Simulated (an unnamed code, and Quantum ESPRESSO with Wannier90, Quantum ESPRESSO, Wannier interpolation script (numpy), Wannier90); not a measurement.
**Do two codes agree on the Hall response of 1T MoI2 monolayer?**

Aim: run one cell of 1T MoI2 monolayer through two programs and see how far the Hall conductivities agree.

Calculated with the unnamed code, and Quantum ESPRESSO with Wannier90; PBE, plane waves, spinors with spin–orbit coupling; Wannier interpolation.

Most raw output is cut from this account.

## Step 1: The starting structure

The cell holds 3 atoms: 1 Mo and 2 I. Its edges and angles: a = 4.020 Å, b = 4.020 Å, c = 16.380 Å, α = 90.0°, β = 90.0°, γ = 120.0°. own sheet built from covalent radii, 13 A of vacuum; start for a relaxation. Vacuum lies along c.

As a file:

```cif
data_structure
_symmetry_space_group_name_H-M 'P 1'
_symmetry_Int_Tables_number 1
_cell_length_a 4.0200
_cell_length_b 4.0200
_cell_length_c 16.3800
_cell_angle_alpha 90.000
_cell_angle_beta 90.000
_cell_angle_gamma 120.000
_cell_volume 229.24
loop_
_atom_site_label
_atom_site_type_symbol
_atom_site_fract_x
_atom_site_fract_y
_atom_site_fract_z
_atom_site_occupancy
Mo1 Mo 0.00000 0.00000 0.50000 1
I2 I 0.33333 0.66667 0.60321 1
I3 I 0.66667 0.33333 0.39679 1
```

 

## Step 2: Coarse relaxation

The built sheet is only a guess, so atoms and in-plane cell are relaxed first, cheaply: no spin–orbit coupling and a coarse mesh. The height of the cell is held.

The input, input.yaml:

```yaml
crystal:
  lattice:
    - [4.01996, 0.0, 0.0]
    - [-2.00998, 3.481387, 0.0]
    - [0.0, 0.0, 16.38]
  atoms:
    - { symbol: Mo, position: [0.0, 0.0, 0.5], spin: 2.0 }
    - { symbol: I, position: [0.33333333, 0.66666667, 0.60321334] }
    - { symbol: I, position: [0.66666667, 0.33333333, 0.39678666] }
magnetization:
  spin_polarized: true
kpoints:
  mp_grid: { grid: [5, 5, 1] }
scf:
  occupations: { method: fermi_dirac, width: 0.05 }
  max_iter: 100
  lower_state_search: "off"
hamiltonian:
  xc: pbe
  pseudopotentials: { kind: paw, paw: { folder: soft_1 } }
relax:
  adjacent_minimum: "off"
  f_tol: 0.05
  max_steps: 40
  cell: { fix: [c, alpha, beta] }
```

The run is started by

```console
$ dft run input.yaml --threads 4 --pin off --max-ram 10240MiB --backend cpu --events-out ev --progress --plain --runs-dir out
```

Elapsed: 6.2 s, on 4 threads of Arm Neoverse V2, shared host; peak memory 0.51 GiB; 21 s of CPU time.

Relaxation path:

```
step  energy less that of the first step (eV)  largest force component (eV/Å)  pressure (GPa)  volume (Å³)
   1                                   0.0000                          0.5899           -1.07       229.24
   2                                   0.0171                          0.7785            1.27       230.08
   3                                  -0.0560                          0.0732           -0.14       229.11
   4                                  -0.0568                          0.0078            0.01       228.85
  5*                                  -0.0568                          0.0078            0.01       228.85
```

Relaxation steps marked * repeat the geometry before them on a plane-wave basis chosen anew for their cell, so energy and pressure can jump there. Relaxation step 2 was tried and not accepted.

Forces are held to the 12 operations that the run works with; a distortion that breaks them can't arise in this run.

```
cell as run  before  after  change
      a (Å)   4.020  4.017  -0.1 %
      b (Å)   4.020  4.017  -0.1 %
```

The atoms that moved most (Å, along periodic axes as changes of fractional coordinates times the final cell, across vacuum about the mean position):

```
atom     dx     dy      dz  length
  I3  0.000  0.000   0.093   0.093
  I2  0.000  0.000  -0.093   0.093
```

The relaxed structure:

```xyz
3
Lattice="4.0165 0.0000 0.0000 -2.0083 3.4784 0.0000 0.0000 0.0000 16.3800" Properties=species:S:1:pos:R:3
Mo    0.0000    0.0000    8.1900
I     0.0000    2.3189    9.7881
I     2.0083    1.1595    6.5919
```

## Step 3: Relaxation

A finer mesh and a tighter force limit finish the relaxation; a new start also renews the basis for the changed cell.

input.yaml, the sections that differ from step 2:

```yaml
crystal:
  lattice:
    - [4.0165337712, 0.0, 0.0]
    - [-2.0082668856, 3.478420281, 0.0]
    - [0.0, 0.0, 16.38]
  atoms:
    - { symbol: Mo, position: [0.0, 0.0, 0.5], spin: 2.0 }
    - { symbol: I, position: [0.3333333333, 0.6666666667, 0.5975651006] }
    - { symbol: I, position: [0.6666666667, 0.3333333333, 0.4024348994] }
kpoints:
  mp_grid: { grid: [7, 7, 1] }
relax:
  adjacent_minimum: "off"
  f_tol: 0.01
  max_steps: 60
  cell: { fix: [c, alpha, beta] }
# magnetization, scf, hamiltonian: as in step 2
```

It took 6.5 s on 4 threads; peak memory 0.53 GiB.

Relaxation path:

```
step  energy less that of the first step (eV)  largest force component (eV/Å)  pressure (GPa)  volume (Å³)
   1                                   0.0000                          0.0378            0.03       228.85
   2                                   0.0001                          0.0562           -0.11       228.01
   3                                  -0.0004                          0.0011           -0.01       228.23
  4*                                  -0.0004                          0.0011           -0.01       228.23
```

Relaxation steps marked * repeat the geometry before them on a plane-wave basis chosen anew for their cell, so energy and pressure can jump there. Relaxation step 2 was tried and not accepted.

The run keeps the 12 symmetry operations that it works with, so distortions that break them were not tested.

```
cell as run  before  after  change
      a (Å)   4.017  4.011  -0.1 %
      b (Å)   4.017  4.011  -0.1 %
```

Final coordinates:

```
Mo I
1.0
     4.01107    0.00000    0.00000
    -2.00554    3.47369    0.00000
     0.00000    0.00000   16.38000
Mo I
1 2
Direct
  0.00000 0.00000 0.50000
  0.33333 0.66667 0.59808
  0.66667 0.33333 0.40192
```

The relaxations use PAW potentials, the runs below norm-conserving ones.

## Step 4: The state with spin–orbit coupling, the unnamed code

Without spin–orbit coupling the anomalous Hall conductivity of a collinear magnet vanishes, so the run uses two-component states. It also sets the energy scale for the windows of the Wannier step. With the coupling on, the direction of the moments lowers the symmetry and decides which components may be finite. A path through the zone is solved too, as a test for the model.

Starting order: parallel moments, majority spin along (0.00, 0.00, 1.00).

The input, input.yaml:

```yaml
crystal:
  lattice:
    - [4.0110726383, 0.0, 0.0]
    - [-2.0055363191, 3.4736908012, 0.0]
    - [0.0, 0.0, 16.38]
  atoms:
    - { symbol: Mo, position: [0.0, 0.0, 0.5], spin: 2.0, spin_axis: [0.0, 0.0, 1.0] }
    - { symbol: I, position: [0.3333333333, 0.6666666667, 0.5980817965] }
    - { symbol: I, position: [0.6666666667, 0.3333333333, 0.4019182035] }
kpoints:
  mp_grid: { grid: [6, 6, 1] }
  band_path:
    path:
      - [0.0, 0.0, 0.0]
      - [0.5, 0.0, 0.0]
      - [0.3333333333, 0.3333333333, 0.0]
      - [0.0, 0.0, 0.0]
    npoints: 15
scf:
  occupations: { method: fermi_dirac, width: 0.05 }
  n_extra_bands: 10
  max_iter: 120
  lower_state_search: "off"
hamiltonian:
  xc: pbe
  pseudopotentials: { kind: nc_fr }
magnetization:
  noncollinear: true
  spin_orbit: true
basis:
  ecutwfc: 870.0
output:
  write_bands: true
  eigenvalues: true
checkpoint:
  write: ck
```

Run time: 65 s. Hardware: 4 threads; peak memory 2.1 GiB.

Numbers from this step:

| Quantity | Value |
| --- | --- |
| Fermi energy | 1.410 eV |
| magnetization | 1.992 μB |

The run ends ferromagnetic, in the typed pattern.

The cutoff lies under the one recommended for these potentials, to save time; total energies need not be converged at it.

## Step 5: Topological invariants

The run restarts from the converged density, follows the filled states over planes of the zone, and reads parities where the symmetry of the state allows it.

input.yaml, the sections that differ from step 4:

```yaml
kpoints:
  mp_grid: { grid: [6, 6, 1] }
checkpoint:
  read: ck
output:
  topological_invariants: true
# crystal, scf, hamiltonian, magnetization, basis: as in step 4
```

Wall time 49 s (4 threads); peak memory 2.1 GiB; 3 min of CPU time.

Planes of the zone:

```
normal   place                         result
    b3  centre  bands touch or are unresolved
```

The lowest 28 bands and the next ones touch, or come too close for this mesh to tell, so no index of the whole zone is read.

## Step 6: The Wannier set

Hall sums need up to millions of k-points, far too many to solve directly. Wannier functions carry the Hamiltonian from a coarse mesh to any point. States in the frozen window are kept exactly on the mesh, and the wide outer window gives the s and p orbitals states to project on.

Trial orbitals: Mo 5s, Mo 4d, I 5s and I 5p (28 spinor functions). The windows are counted from the Fermi energy of the run before: outer to 10.0 eV above it, frozen to 2.2 eV.

Edit input.yaml of step 5 so:

```diff
@@ -26,3 +26,12 @@
   read: ck
+  post_process_only: true
 output:
-  topological_invariants: true
+  wannier:
+    kmesh: [4, 4, 1]
+    projections:
+      - { species: Mo, l: s, shell: 5 }
+      - { species: Mo, l: d, shell: 4 }
+      - { species: I, l: s, shell: 5 }
+      - { species: I, l: p, shell: 5 }
+    seedname: w
+    disentanglement: { window: [-13.68, 11.41], frozen_window: [-13.68, 3.57] }
```

The job ended after 1.7 min (4 threads; peak memory 2.4 GiB).

The run warns that some states missed the solver's threshold; the test on the path below shows whether that reached the model.

The run wrote the overlaps, projections and energies for the next step.

## Step 7: Berry-phase sums

Now the model is summed over the zone. Several meshes show the convergence; the finer ones use the symmetry of the state to skip equivalent points.

A script picks the subspace from the projections, lowers the spread by a short descent, and takes spin and orbital operators from the orthonormalised projections. Pairs of states closer than 0.02 eV are damped in the spin and orbital sums (the key broadening serves the optics alone). Meshes are rounded to multiples of the Wannier mesh, and the results are averaged over the point group, which imposes its zeros and equalities. The tops of the windows are set anew from the energies on the Wannier mesh. The cell holds 16.4 Å along the normal, vacuum included. Logs give S/cm of that cell; tables and results give the sheet's conductance, and components with a current or field along the normal have no meaning. The axis is that of the majority spin, which the programs print as a positive magnetization.

The input, berry.in:

```
seed = w
model = projections
fermi_energy = 1.41040
temperature = 100
threads = 4
electrons = 20
moments = -0.000 0.000 1.357  -0.000 0.000 0.021  -0.000 0.000 0.021
meshes = 48 48 1  100 100 1  152 152 1
reduce_mesh = true
outer_window = -13.68 11.30
frozen_window = -13.68 3.82
subspace_iterations = 15
spread_steps = 150
start = atomic
broadening = 0.1
plane = -0.5 -0.5 -0.0  1 0 0  0 1 0
plane_points = 61
node_window = 0.2
node_mesh = 14
tight_binding_limit = true
bands_file = bands.tsv
path = 0 0 0  0.5 0 -0  0.33333333 0.33333333 0  0 0 0
check_window = 1.5
```

The run is started by

```console
$ python berry.py berry.in
```

It took 6.9 s on 4 threads; peak memory 0.14 GiB; 14 s of CPU time.

The model follows the run's bands within 1.5 eV of the Fermi energy to 24 meV r.m.s. and 110 meV at worst, inside the 50 and 400 meV that were set as limits.

On the meshes from coarse to fine the Hall conductance at 100 K reads -0.076, -0.080 and -0.080 e²/h. The value is small.

On the meshes from coarse to fine the spin Hall component z:xy at 100 K reads -0.039, -0.036 and -0.037 (hbar/e) e²/h. The value is small.

T = 100 K, mesh [152, 152, 1]. Anomalous Hall conductivity, xy against shift of the Fermi energy, zero at the neutral filling:

```
shift of the Fermi energy (eV)  anomalous Hall conductivity, xy (e²/h)
                         -1.50                                  -0.814
                         -1.40                                  -0.541
                         -1.35                                  -0.248
                         -1.25                                  -0.038
                         -1.20                                    0.03
                         -1.10                                   0.106
                         -1.00                                   0.025
                         -0.95                                   0.022
                         -0.85                                    1.65
                         -0.75                                   0.842
                         -0.70                                   0.039
                         -0.60                                   0.214
                         -0.55                                   0.206
                         -0.45                                   0.034
                         -0.35                                  -0.027
                         -0.30                                    0.32
                         -0.20                                   0.911
                         -0.10                                    0.14
                         -0.05                                  -0.005
                          0.00                                   -0.08
                          0.05                                  -0.107
                          0.10                                  -0.096
                          0.20                                   -0.02
                          0.30                                  -0.003
                          0.35                                  -0.031
                          0.45                                  -0.151
                          0.55                                  -0.381
                          0.60                                   -1.06
                          0.70                                   -1.40
                          0.75                                   -0.49
                          0.85                                    3.68
                          0.95                                  -0.174
                          1.00                                  -0.423
                          1.10                                  -0.099
                          1.20                                   0.462
                          1.25                                    1.12
                          1.35                                   0.879
                          1.40                                   0.302
                          1.50                                   0.574
```

T = 100 K, mesh [152, 152, 1]. The spin Hall conductivity, z:xy by shift of the Fermi energy, zero at the neutral filling:

```
shift of the Fermi energy (eV)  spin Hall conductivity, z:xy ((hbar/e) e²/h)
                         -1.50                                          0.38
                         -1.40                                         0.263
                         -1.35                                         0.121
                         -1.25                                         0.016
                         -1.20                                        -0.017
                         -1.10                                        -0.052
                         -1.00                                         -0.01
                         -0.95                                        -0.009
                         -0.85                                        -0.837
                         -0.75                                        -0.478
                         -0.70                                        -0.115
                         -0.60                                         0.139
                         -0.55                                         0.101
                         -0.45                                         0.011
                         -0.35                                        -0.006
                         -0.30                                         0.136
                         -0.20                                         0.417
                         -0.10                                         0.079
                         -0.05                                         0.005
                          0.00                                        -0.037
                          0.05                                        -0.055
                          0.10                                        -0.053
                          0.20                                         -0.02
                          0.30                                        -0.014
                          0.35                                        -0.028
                          0.45                                        -0.091
                          0.55                                        -0.224
                          0.60                                        -0.492
                          0.70                                         -1.14
                          0.75                                        -0.731
                          0.85                                         -1.43
                          0.95                                         0.117
                          1.00                                         0.233
                          1.10                                         0.064
                          1.20                                        -0.566
                          1.25                                        -0.749
                          1.35                                        -0.219
                          1.40                                        -0.081
                          1.50                                          0.22
```

## Step 8: SCF on spinors, Quantum ESPRESSO

The second program starts from the same cell and the same pattern of moments (typed as fractions of the valence charge, somewhat larger).

Starting order: parallel moments, majority spin along (0.00, 0.00, 1.00).

The input, scf.in:

```
&control
  calculation = 'scf', prefix = 'w', outdir = './tmp', pseudo_dir = './pseudo'
/
&system
  ibrav = 0, nat = 3, ntyp = 2
  ecutwfc = 68
  occupations = 'smearing', smearing = 'fd', degauss = 0.003675
  nbnd = 39
  noncolin = .true., lspinorb = .true.
  starting_magnetization(1) = 0.214, angle1(1) = 0.0000, angle2(1) = 0.0000
/
&electrons
  conv_thr = 1e-09, mixing_beta = 0.4, mixing_mode = 'plain', electron_maxstep = 100
/
CELL_PARAMETERS angstrom
 4.01107264 0.00000000 -0.00000000
 -2.00553632 3.47369080 0.00000000
 -0.00000000 0.00000000 16.38000000
ATOMIC_SPECIES
 Mo 1.0 Mo.upf
 I 1.0 I.upf
ATOMIC_POSITIONS crystal
 Mo 0.00000000 -0.00000000 0.50000000
 I 0.33333333 0.66666667 0.59808180
 I 0.66666667 0.33333333 0.40191820
K_POINTS automatic
 6 6 1 0 0 0
```

The run is started by

```console
$ OMP_NUM_THREADS=1 mpirun -n 4 pw.x -nk 4 -in scf.in > scf.out
```

Numbers from this step:

| Property | Result |
| --- | --- |
| Fermi energy | 1.423 eV |
| magnetization | 0, 0, 1.99 μB |
| absolute magnetization | 2.07 μB |

The run ends ferromagnetic, in the typed pattern.

## Step 9: States on the Wannier mesh

This interface needs every point of a uniform mesh, without symmetry, and many empty states for the outer window.

The input, nscf.in:

```
&control
  calculation = 'nscf', prefix = 'w', outdir = './tmp', pseudo_dir = './pseudo', verbosity = 'low'
/
&system
  ibrav = 0, nat = 3, ntyp = 2
  ecutwfc = 68
  occupations = 'smearing', smearing = 'fd', degauss = 0.003675
  nbnd = 102
  noncolin = .true., lspinorb = .true.
  starting_magnetization(1) = 0.214, angle1(1) = 0.0000, angle2(1) = 0.0000
  nosym = .true., noinv = .true.
/
&electrons
  conv_thr = 1e-09, mixing_beta = 0.4, mixing_mode = 'plain', electron_maxstep = 100, diago_full_acc = .true.
/
CELL_PARAMETERS angstrom
 4.01107264 0.00000000 -0.00000000
 -2.00553632 3.47369080 0.00000000
 -0.00000000 0.00000000 16.38000000
ATOMIC_SPECIES
 Mo 1.0 Mo.upf
 I 1.0 I.upf
ATOMIC_POSITIONS crystal
 Mo 0.00000000 -0.00000000 0.50000000
 I 0.33333333 0.66666667 0.59808180
 I 0.66666667 0.33333333 0.40191820
K_POINTS crystal
16
 0.0000000000 0.0000000000 0.0000000000 0.06250000
 0.0000000000 0.2500000000 0.0000000000 0.06250000
 0.0000000000 0.5000000000 0.0000000000 0.06250000
 ... (the rest of the uniform mesh)
```

The run is started by

```console
$ OMP_NUM_THREADS=1 mpirun -n 4 pw.x -nk 4 -in nscf.in > nscf.out
```

## Step 10: Overlaps, projections and spin matrices

Overlaps between neighbouring points give spreads and the position operator; the spin matrices serve the spin current.

The input, pw2wan.in:

```
&inputpp
  outdir = './tmp', prefix = 'w', seedname = 'w'
  write_mmn = .true., write_amn = .true., write_spn = .true., spn_formatted = .true.
/
```

The run is started by

```console
$ OMP_NUM_THREADS=1 mpirun -n 4 pw2wannier90.x -in pw2wan.in > pw2wannier90.out
```

(Continued in part 2 of 2.)

[Logs and program files are shortened in this print: banners, set-up blocks, solver, clock and traceback lines can be left out without a mark of their own.]

[Logs are printed without paths, hosts, clocks, repeated set-up lines and the standing remarks that a program may print on its own settings, such as how far it seeks lower states.]

[Hosts, paths, dates, database ids (printed as entryN), source tags and the programs' standing remarks are cut or masked in the printed files.]

[Where a cell is said to come from a database of computed structures, the database is the Materials Project.]

[Lattice constants of own cells that a recipe calls measured were typed without a cited source.]

[This study's Quantum ESPRESSO runs used version 7.5.]
